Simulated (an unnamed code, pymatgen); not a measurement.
# What cell gives these lines?

The list is the powder pattern of one crystalline phase, taken with neutrons of λ = 1.1545 Å (absorption by In left out). It contains W and In. Its calculated density is 13.91 g/cm³.

Calculated pattern (pymatgen): kinematic powder neutron diffraction, constant wavelength, bound coherent scattering lengths of natural elements, Lorentz factor 1/(sin² θ cos θ), nuclear scattering alone, isotropic B of 0.76 Å² (W) and 1.01 Å² (In). Listed are lines of intensity 1 or more between 0° and 115°.

```tsv
2θ (°)	I
28.725	100.0
41.073	23.9
50.890	60.9
59.486	21.9
67.376	33.8
74.833	9.1
82.035	45.3
89.112	4.8
96.175	25.4
103.334	15.2
110.713	13.9
```

Q: What are the crystal system, the lattice parameters and the possible space groups?

Take 1/d² = (2 sin θ/λ)² for each line. The values are whole multiples N of one number, 0.092329 Å⁻², so the metric is cubic with N = h² + k² + l².

```
 2θ (°)  1/d² (Å⁻²)   N       hkl  a = d√N (Å)
 28.725     0.18466   2       110       3.2910
 41.073     0.36932   4       200       3.2910
 50.890     0.55398   6       211       3.2910
 59.486     0.73863   8       220       3.2910
 67.376     0.92330  10       310       3.2910
 74.833     1.10793  12       222       3.2910
 82.035     1.29260  14       321       3.2910
 89.112     1.47727  16       400       3.2910
 96.175     1.66193  18  411, 330       3.2910
103.334     1.84658  20       420       3.2910
110.713     2.03124  22       332       3.2910
```

All N are even. Halving them would give 7, 15, 23, 28 or 31, which no three squares sum to, so the factor stands.

Cell: a = 3.2910 Å; volume 35.6 Å³.

A caution: the listed lines alone also index on a primitive cell 2 times smaller. The lines that need the cell above are too weak to be listed or lie outside the range, so it follows only from the chemistry or from better data.

In the true cell: In the true structure no condition holds for general hkl: the lattice is primitive. The space group sets no further condition on zones or rows. Absences alone leave P23, Pm-3, P432, P-43m and Pm-3m; intensities must choose among them. The listed lines don't settle it: they also obey conditions that the true group lacks (for one, hkl: h+k+l=2n), since the lines that break them are weak, overlapped or out of range. Groups such as I23, I2_13, Im-3, I432, I-43m, Im-3m, Pn-3n and P-43n, each with conditions of its own, can't be excluded from this list.

The cell's mass is ρV/1.6605 = 299 u, which 1 × InW (298.66 u each) matches.

The pattern was computed from this structure, InW, Pm-3m (no. 221):

```
site  atom    x    y    z
  1a     W    0    0    0
  1b    In  1/2  1/2  1/2
```

The structure is made up (other elements in a known structure type) and was relaxed with DFT (r2SCAN) in that symmetry; it need not be stable.

What the underlying runs cost (InW), all on 4 threads of Arm Neoverse V2, shared host:

| program | run | level | atoms | k-mesh | cutoff | wall time |
| --- | --- | --- | --- | --- | --- | --- |
| pymatgen | neutron powder pattern | – | – | – | – | 1.8 s |
| unnamed code | cell relaxation | r2SCAN | 2 | 8×8×8 | 500 eV | 6.5 s |

[Logs are printed without paths, hosts, clocks, repeated set-up lines and the standing remarks that a program may print on its own settings, such as how far it seeks lower states.]

[A formula made up here can match a known compound.]
